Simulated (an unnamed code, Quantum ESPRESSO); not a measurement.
# Re(0001), 4 layers, one monolayer of Se on hcp sites: vacuum level and surface dipole, part 3 of 6

Aim: the work function of each face of Re(0001), 4 layers, one monolayer of Se on hcp sites, and how it moves with functional, pseudopotentials and boundary condition.

Quantum ESPRESSO 7.5; plane-wave DFT, PBE, GBRV ultrasoft pseudopotentials; geometry and cross-check by the unnamed code with PAW datasets.

So far. Step 4 (Potential by pp.x): The vacuum is flat to 0.3 meV/Å, so its level is well defined. Inside the slab the curve depends on the local part of the pseudopotentials; only the vacuum level has a meaning of its own. Step 5 (Valence density): The density integrates to 66.000 electrons, as the 66 of the input ask.

### 6. Projections on atomic orbitals

projwfc.x splits the states by atom and orbital; the spilling says how much the atomic basis misses.

pdos.in reads:

```
&projwfc
  prefix = 'scf'
  outdir = './out'
  filpdos = 'pdos'
  Emin = -0.633
  Emax = 11.367
  DeltaE = 0.1
  ngauss = 0
  degauss = 0.01
/
```

Run with:

```console
$ OMP_NUM_THREADS=1 mpirun -n 4 projwfc.x -in pdos.in > pdos.out
```

The log of the run:

```text
[banner, memory and clock lines left out]
Program PROJWFC v.7.5 starts

          URL

     ./out/scf.save/

     IMPORTANT: XC functional enforced from input :
     Exchange-correlation= PBE
                           (   1   4   3   4   0   0   0)
     Any further DFT definition will be discarded
     Please, verify this is what you really want

     negative rho (up, down):  5.285E-01 0.000E+00

     Adding external electric field

     Computed dipole along edir(3) :
        Dipole                0.1187 Ry au,          0.3016 Debye
        Dipole field          0.0013 Ry au,

        Potential amp.       -0.1215 Ry
        Total length         46.5981 bohr

     Gaussian broadening (read from input): ngauss,degauss=   0    0.010000

     Calling projwave ....
     one sub-group per band group will be used

     linear algebra parallelized on   4 procs

  Problem Sizes
  natomwfc =           56
  nx       =           28
  nbnd     =           40
  nkstot   =           74
  npwx     =         1256
  nkb      =          146

     Atomic states used for projection
     (read from pseudopotential files):

     state #   1: atom   1 (Re ), wfc  1 (l=0 m= 1)
     state #   2: atom   1 (Re ), wfc  2 (l=1 m= 1)
     state #   3: atom   1 (Re ), wfc  2 (l=1 m= 2)
     state #   4: atom   1 (Re ), wfc  2 (l=1 m= 3)
     state #   5: atom   1 (Re ), wfc  3 (l=2 m= 1)
     state #   6: atom   1 (Re ), wfc  3 (l=2 m= 2)
     state #   7: atom   1 (Re ), wfc  3 (l=2 m= 3)
     state #   8: atom   1 (Re ), wfc  3 (l=2 m= 4)
     state #   9: atom   1 (Re ), wfc  3 (l=2 m= 5)
     state #  10: atom   1 (Re ), wfc  4 (l=0 m= 1)
     state #  11: atom   1 (Re ), wfc  5 (l=1 m= 1)
     state #  12: atom   1 (Re ), wfc  5 (l=1 m= 2)
     state #  13: atom   1 (Re ), wfc  5 (l=1 m= 3)
     state #  14: atom   2 (Re ), wfc  1 (l=0 m= 1)
     state #  15: atom   2 (Re ), wfc  2 (l=1 m= 1)
     state #  16: atom   2 (Re ), wfc  2 (l=1 m= 2)
     state #  17: atom   2 (Re ), wfc  2 (l=1 m= 3)
     state #  18: atom   2 (Re ), wfc  3 (l=2 m= 1)
     state #  19: atom   2 (Re ), wfc  3 (l=2 m= 2)
     state #  20: atom   2 (Re ), wfc  3 (l=2 m= 3)
     state #  21: atom   2 (Re ), wfc  3 (l=2 m= 4)
     state #  22: atom   2 (Re ), wfc  3 (l=2 m= 5)
     state #  23: atom   2 (Re ), wfc  4 (l=0 m= 1)
     state #  24: atom   2 (Re ), wfc  5 (l=1 m= 1)
     state #  25: atom   2 (Re ), wfc  5 (l=1 m= 2)
     state #  26: atom   2 (Re ), wfc  5 (l=1 m= 3)
     state #  27: atom   3 (Re ), wfc  1 (l=0 m= 1)
     state #  28: atom   3 (Re ), wfc  2 (l=1 m= 1)
     state #  29: atom   3 (Re ), wfc  2 (l=1 m= 2)
     state #  30: atom   3 (Re ), wfc  2 (l=1 m= 3)
     state #  31: atom   3 (Re ), wfc  3 (l=2 m= 1)
     state #  32: atom   3 (Re ), wfc  3 (l=2 m= 2)
     state #  33: atom   3 (Re ), wfc  3 (l=2 m= 3)
     state #  34: atom   3 (Re ), wfc  3 (l=2 m= 4)
     state #  35: atom   3 (Re ), wfc  3 (l=2 m= 5)
     state #  36: atom   3 (Re ), wfc  4 (l=0 m= 1)
     state #  37: atom   3 (Re ), wfc  5 (l=1 m= 1)
     state #  38: atom   3 (Re ), wfc  5 (l=1 m= 2)
     state #  39: atom   3 (Re ), wfc  5 (l=1 m= 3)
     state #  40: atom   4 (Re ), wfc  1 (l=0 m= 1)
     state #  41: atom   4 (Re ), wfc  2 (l=1 m= 1)
     state #  42: atom   4 (Re ), wfc  2 (l=1 m= 2)
     state #  43: atom   4 (Re ), wfc  2 (l=1 m= 3)
     state #  44: atom   4 (Re ), wfc  3 (l=2 m= 1)
     state #  45: atom   4 (Re ), wfc  3 (l=2 m= 2)
     state #  46: atom   4 (Re ), wfc  3 (l=2 m= 3)
     state #  47: atom   4 (Re ), wfc  3 (l=2 m= 4)
     state #  48: atom   4 (Re ), wfc  3 (l=2 m= 5)
     state #  49: atom   4 (Re ), wfc  4 (l=0 m= 1)
     state #  50: atom   4 (Re ), wfc  5 (l=1 m= 1)
     state #  51: atom   4 (Re ), wfc  5 (l=1 m= 2)
     state #  52: atom   4 (Re ), wfc  5 (l=1 m= 3)
     state #  53: atom   5 (Se ), wfc  1 (l=0 m= 1)
     state #  54: atom   5 (Se ), wfc  2 (l=1 m= 1)
     state #  55: atom   5 (Se ), wfc  2 (l=1 m= 2)
     state #  56: atom   5 (Se ), wfc  2 (l=1 m= 3)

[... projections of each state ...]
Lowdin Charges:

     Atom #   1: total charge =  14.9693, s =  2.4531,
     Atom #   1: total charge =  14.9693, p =  7.0501, pz=  2.2776, px=  2.3862, py=  2.3862,
     Atom #   1: total charge =  14.9693, d =  5.4660, dz2=  1.0618, dxz=  1.0774, dyz=  1.0774, dx2-y2=  1.1247, dxy=  1.1247,
     Atom #   2: total charge =  14.9935, s =  2.3645,
     Atom #   2: total charge =  14.9935, p =  7.1556, pz=  2.3931, px=  2.3812, py=  2.3812,
     Atom #   2: total charge =  14.9935, d =  5.4734, dz2=  1.1290, dxz=  1.0644, dyz=  1.0644, dx2-y2=  1.1078, dxy=  1.1078,
     Atom #   3: total charge =  14.9928, s =  2.3617,
     Atom #   3: total charge =  14.9928, p =  7.1637, pz=  2.3938, px=  2.3850, py=  2.3850,
     Atom #   3: total charge =  14.9928, d =  5.4673, dz2=  1.1200, dxz=  1.0697, dyz=  1.0697, dx2-y2=  1.1039, dxy=  1.1039,
     Atom #   4: total charge =  15.3281, s =  2.3995,
     Atom #   4: total charge =  15.3281, p =  7.2260, pz=  2.4106, px=  2.4077, py=  2.4077,
     Atom #   4: total charge =  15.3281, d =  5.7026, dz2=  1.1622, dxz=  1.1018, dyz=  1.1018, dx2-y2=  1.1685, dxy=  1.1685,
     Atom #   5: total charge =   5.5545, s =  1.6626,
     Atom #   5: total charge =   5.5545, p =  3.8919, pz=  1.3627, px=  1.2646, py=  1.2646,
     Atom #   5: total charge =   5.5545, d =  0.0000, dz2=  0.0000, dxz=  0.0000, dyz=  0.0000, dx2-y2=  0.0000, dxy=  0.0000,
     Spilling Parameter:   0.0025
```

This step gave:

```
spilling of the projection : 0.0025
```

Projected DOS an atom over height of the atomic layer and energy from the Fermi level. Columns are the atomic layers from the bottom up.

Ten even steps from '0' (0.05 states/eV) to '9' (2.09 states/eV), each cell a mean:
```
52221
63341
32331
43331
65421
76531
96561
75641
54541
44551
44552
34331
45431
34442
35463
34332
24431
13343
01122
00111
00001
00013
```
Columns: height of the atomic layer (Å) from 8.3 to 17.0 (not evenly spaced); rows upwards: energy from the Fermi level (eV) from -8.00 to 1.40.

The atomic orbitals miss 0.2 % of the occupied states; for empty states the projections can miss much more.

### 7. Ground state: open boundaries by the effective screening medium

The effective screening medium with bc1 puts vacuum on both sides and removes the images along the normal. The slab must sit about z = 0, symmetry is kept, and the .esm1 file holds the planar potential.

esm.in reads:

```
&control
  prefix = 'esm'
  outdir = './out'
  pseudo_dir = './pseudo'
  calculation = 'scf'
  tprnfor = .true.
/
&system
  ibrav = 0
  nat = 5
  ntyp = 2
  ecutwfc = 40
  ecutrho = 200
  occupations = 'smearing'
  smearing = 'mv'
  degauss = 0.02
  assume_isolated = 'esm'
  esm_bc = 'bc1'
/
&electrons
  conv_thr = 1e-07
  mixing_beta = 0.4
  electron_maxstep = 120
  mixing_mode = 'local-TF'
/
ATOMIC_SPECIES
  Re  186.2070  re_pbe_v1.2.uspp.F.UPF
  Se  78.9710  se_pbe_v1.uspp.F.UPF
CELL_PARAMETERS angstrom
  2.75999999997399 0.00000000000000 0.00000000000000
  1.37999999998699 2.39023011442253 0.00000000000000
  0.00000000000000 0.00000000000000 25.68610000000000
ATOMIC_POSITIONS crystal
  Re  0.666666666667 0.666666666667 -0.168822667033
  Re  -0.000000000000 -0.000000000000 -0.082055894333
  Re  0.666666666667 0.666666666667 0.006596773583
  Re  -0.000000000000 -0.000000000000 0.092526215807
  Se  0.666666666667 0.666666666667 0.168822667033
K_POINTS automatic
  12 12 1 0 0 0
```

Run with:

```console
$ OMP_NUM_THREADS=1 mpirun -n 4 pw.x -nk 4 -in esm.in > esm.out
```

The log of the run:

```text
[banner, memory and clock lines left out]
Program PWSCF v.7.5 starts
[citation notice left out]

[...]
Message from routine setup:
[...]
bravais-lattice index     =            0
     lattice parameter (alat)  =       5.2156  a.u.
     unit-cell volume          =    1143.5195 (a.u.)^3
     number of atoms/cell      =            5
     number of atomic types    =            2
     number of electrons       =        66.00
     number of Kohn-Sham states=           40
     kinetic-energy cutoff     =      40.0000  Ry
     charge density cutoff     =     200.0000  Ry
     scf convergence threshold =      1.0E-07
     mixing beta               =       0.4000
     number of iterations used =            8  local-TF  mixing
     Exchange-correlation= SLA  PW   PBE  PBE
                           (   1   4   3   4   0   0   0)

     Effective Screening Medium Method
     Boundary Conditions: Vacuum-Slab-Vacuum
     total charge in unit cell        =   0.0000
     grid points for fit at edges     =        4

[...]
PseudoPot. # 1 for Re read from file:
     ./pseudo/re_pbe_v1.2.uspp.F.UPF
     Pseudo is Ultrasoft + core correction, Zval = 15.0
     Generated by new atomic code, or converted to UPF format
     Using radial grid of  981 points,  8 beta functions with:
                l(1) =   0
                l(2) =   0
                l(3) =   1
                l(4) =   1
                l(5) =   2
                l(6) =   2
                l(7) =   3
                l(8) =   3
     Q(r) pseudized with  8 coefficients,  rinner =    1.150   1.150   1.150
                                                       1.150   1.150   1.150
                                                       1.150

     PseudoPot. # 2 for Se read from file:
     ./pseudo/se_pbe_v1.uspp.F.UPF
     Pseudo is Ultrasoft + core correction, Zval =  6.0
     Generated by new atomic code, or converted to UPF format
     Using radial grid of  877 points,  6 beta functions with:
                l(1) =   0
                l(2) =   0
                l(3) =   1
                l(4) =   1
                l(5) =   2
                l(6) =   2
     Q(r) pseudized with  8 coefficients,  rinner =    1.300   1.300   1.300
                                                       1.300   1.300

     atomic species   valence    mass     pseudopotential
     Re               15.00   186.20700     Re( 1.00)
     Se                6.00    78.97100     Se( 1.00)

      6 Sym. Ops. (no inversion) found

[...]
number of k points=    19  Marzari-Vanderbilt smearing, width (Ry)=  0.0200
[...]
Dense  grid:    54729 G-vectors     FFT dimensions: (  24,  24, 225)

     Smooth grid:    39195 G-vectors     FFT dimensions: (  24,  24, 200)

     Initial potential from superposition of free atoms

     starting charge      63.9998, renormalised to      66.0000

     negative rho (up, down):  5.205E-01 0.000E+00
     Starting wfcs are   56 randomized atomic wfcs

     Self-consistent Calculation

     iteration #  1     ecut=    40.00 Ry     beta= 0.40
     Davidson diagonalization with overlap
     c_bands:  2 eigenvalues not converged
     c_bands:  2 eigenvalues not converged
     c_bands:  1 eigenvalues not converged
     c_bands:  2 eigenvalues not converged
     ethr =  1.00E-02,  avg # of iterations = 10.8

     negative rho (up, down):  5.429E-01 0.000E+00

     total energy              =    -805.71785905 Ry
     estimated scf accuracy    <     456.51153694 Ry

     iteration #  2     ecut=    40.00 Ry     beta= 0.40
[...]
negative rho (up, down):  5.796E-01 0.000E+00

[...]
total energy              =    -801.77014864 Ry
     estimated scf accuracy    <     141.23472469 Ry

     iteration #  3     ecut=    40.00 Ry     beta= 0.40
[...]
negative rho (up, down):  5.707E-01 0.000E+00

[...]
total energy              =    -801.64025400 Ry
     estimated scf accuracy    <      43.83201840 Ry

     iteration #  4     ecut=    40.00 Ry     beta= 0.40
[...]
c_bands:  1 eigenvalues not converged
     c_bands:  1 eigenvalues not converged
[...]
negative rho (up, down):  5.319E-01 0.000E+00

[...]
total energy              =    -804.80726298 Ry
     estimated scf accuracy    <      55.52310249 Ry

     iteration #  5     ecut=    40.00 Ry     beta= 0.40
[...]
negative rho (up, down):  5.332E-01 0.000E+00

[...]
total energy              =    -806.00077849 Ry
     estimated scf accuracy    <       2.10576738 Ry

     iteration #  6     ecut=    40.00 Ry     beta= 0.40
[...]
negative rho (up, down):  5.383E-01 0.000E+00

[...]
total energy              =    -805.77900996 Ry
     estimated scf accuracy    <       1.19400636 Ry

[...]
iteration # 44     ecut=    40.00 Ry     beta= 0.40
[...]
negative rho (up, down):  5.309E-01 0.000E+00

[...]
total energy              =    -806.09631255 Ry
     estimated scf accuracy    <       0.00000691 Ry

     iteration # 45     ecut=    40.00 Ry     beta= 0.40
[...]
negative rho (up, down):  5.309E-01 0.000E+00

[...]
total energy              =    -806.09620492 Ry
     estimated scf accuracy    <       0.00000197 Ry

     iteration # 46     ecut=    40.00 Ry     beta= 0.40
[...]
negative rho (up, down):  5.309E-01 0.000E+00

[...]
total energy              =    -806.09618631 Ry
     estimated scf accuracy    <       0.00000279 Ry

     iteration # 47     ecut=    40.00 Ry     beta= 0.40
[...]
negative rho (up, down):  5.309E-01 0.000E+00

[...]
End of self-consistent calculation

          k = 0.0000 0.0000 0.0000 (  4813 PWs)   bands (ev):

   -84.5566 -84.2882 -84.2273 -84.1692 -46.8175 -46.4693 -46.0673 -45.9562
   -45.9562 -45.6845 -45.6616 -45.6616 -45.5799 -45.5799 -45.4753 -45.4753
   -22.0799 -13.8965 -12.9512 -11.6632 -10.8773  -9.2987  -6.6416  -6.5097
    -6.5097  -6.2989  -6.0280  -6.0280  -5.8951  -5.7024  -5.7024  -5.2610
    -5.2610  -4.1356  -4.0852  -4.0852  -2.9619  -2.9619  -1.7954  -1.7953

          k = 0.0000 0.0962 0.0000 (  4881 PWs)   bands (ev):

   -84.5513 -84.2830 -84.2219 -84.1654 -46.7992 -46.4574 -46.0925 -46.0014
   -45.9722 -45.7293 -45.6927 -45.6776 -45.6255 -45.5946 -45.5310 -45.4875
   -21.9176 -13.6230 -12.6933 -11.4047 -10.5939  -9.2014  -6.9621  -6.7848
    -6.4634  -6.2899  -6.2843  -5.9128  -5.8957  -5.8210  -5.4798  -5.3306
    -5.0598  -4.6055  -4.2671  -4.2593  -3.0839  -3.0134  -1.8445  -1.6874

[...]
the Fermi energy is    -4.2839 ev

!    total energy              =    -806.09618357 Ry
     estimated scf accuracy    <       0.00000009 Ry
     smearing contrib. (-TS)   =       0.00139426 Ry
     internal energy E=F+TS    =    -806.09757783 Ry

     The total energy is F=E-TS. E is the sum of the following terms:
     one-electron contribution =   14451.83968562 Ry
     hartree contribution      =   -7247.65039525 Ry
     xc contribution           =    -240.18128557 Ry
     ewald contribution        =   -7770.10558263 Ry

     convergence has been achieved in  47 iterations

     negative rho (up, down):  5.309E-01 0.000E+00

     Forces acting on atoms (cartesian axes, Ry/au):

     atom    1 type  1   force =     0.00000000    0.00000000    0.03350075
     atom    2 type  1   force =     0.00000000    0.00000000   -0.03445910
     atom    3 type  1   force =    -0.00000000   -0.00000000    0.00031311
     atom    4 type  1   force =     0.00000000    0.00000000    0.00000148
     atom    5 type  2   force =     0.00000000    0.00000000    0.00080798

     Total force =     0.048067     Total SCF correction =     0.002761

[...]
```

Read from the output:

- free energy: -10967.4973 eV
- Fermi energy: -4.284 eV
- vacuum line at the lower end of the cell, over the Fermi level: 5.145 eV
- vacuum line at the upper end of the cell, over the Fermi level: 3.423 eV

The potential energy, planar mean oscillates, so the rows of the table below give means over windows of 2.17 Å about each position, cut where the curve ends. Its maxima inside the range that stand out by 2 % of the span (Å: eV): -3.2: -2.15, -0.9: -1.87, 1.3: -2.63, 3.4: -5.42. Its minima: -4.2: -14.4, -2.3: -14.7, 0.3: -14.7, 2.6: -15.3, 4.3: -26.4.

Electrostatic potential energy of an electron; zero at the Fermi level. The potential energy, planar mean by z; means over each step:

z (Å), potential energy, planar mean (eV) and a bar from the least value:
```
   -11.70        5.1 ##############################
    -9.53        5.1 ##############################
    -7.36        5.0 ##############################
    -5.19       -5.0 ###############
    -3.02       -9.7 ########
    -0.85       -9.3 ########
     1.32      -10.1 #######
     3.49      -14.7 
     5.66       -1.7 ####################
     7.83        3.4 ###########################
    10.00        3.4 ###########################
    12.16        3.4 ###########################
```

The vacuum levels are read from the outermost 0.7 Å of the cell on either side.

The run needed 47 iterations to bring the estimated error under 1e-07 Ry; the largest force on any atom, held or free, is 0.89 eV/Å.

The upper level is 3.423 eV against 3.422 eV from the periodic run.

(Part 3 of 6 ends here.)

[Logs are printed without paths, hosts, clocks, repeated set-up lines and the standing remarks that a program may print on its own settings, such as how far it seeks lower states.]

[Hosts, paths, dates, database ids (printed as entryN), source tags and the programs' standing remarks are cut or masked in the printed files.]

[Maps of the electrostatic potential energy from the unnamed code leave out the sawtooth potential of an applied field or a dipole correction, so their vacuum need not be flat; planar profiles and work functions include it.]
